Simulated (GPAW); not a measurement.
# Calculated records

### A GW chain in GPAW: CaBr2 (1T monolayer)

The cell holds 3 atoms: 1 Ca and 2 Br. Cell: a = 4.120 Å, b = 4.120 Å, c = 14.400 Å, α = 90.0°, β = 90.0°, γ = 120.0°. Vacuum lies along c.

```yaml
method: DFT, LDA, plane waves, PAW (and 1 further level or step)
program: GPAW 26.7.0
settings_of_one_run: cutoff 550 eV, GPAW PAW setups 1.2.1 data release, 6×6×1 k-mesh
cost: 4 runs, 5 min in all on 4 MPI ranks of Arm Neoverse V1, shared host (the runs of this entry)
notes: Values taken over the cell’s volume include its vacuum. The start is a generated structure, not a measured one. Limits: no spin-orbit coupling. Bands and cutoff are finite, so the gap is not at the basis limit. The miss can reach some tenths of an eV and take either sign; the mesh is an error of its own.
lda_gap: 4.76 eV, indirect
g0w0_gap_on_the_mesh: 8.19 eV
gw_settings: 6×6×1 mesh, 159 bands, screening to 48 eV, full frequency, Hilbert transform
known_limits: not at the basis limit; no spin-orbit coupling
```

G0W0 moves the gap on the mesh from 4.74 eV to 8.19 eV (+3.44 eV), with Z of 0.82 and 0.86 at the edges. Only 3 of the mesh's irreducible points were corrected, so a valley elsewhere could overtake.

[Paths, hosts, dates, memory and timing lines, banners, echoed tables and standing remarks are left out of the program output.]

[Logs are printed without paths, hosts, clocks, repeated set-up lines and the standing remarks that a program may print on its own settings, such as how far it seeks lower states.]

[Runs of the session that timed out or met a known fault of the program may be left out.]

[Hosts, paths, dates, database ids (printed as entryN), source tags and the programs' standing remarks are cut or masked in the printed files.]
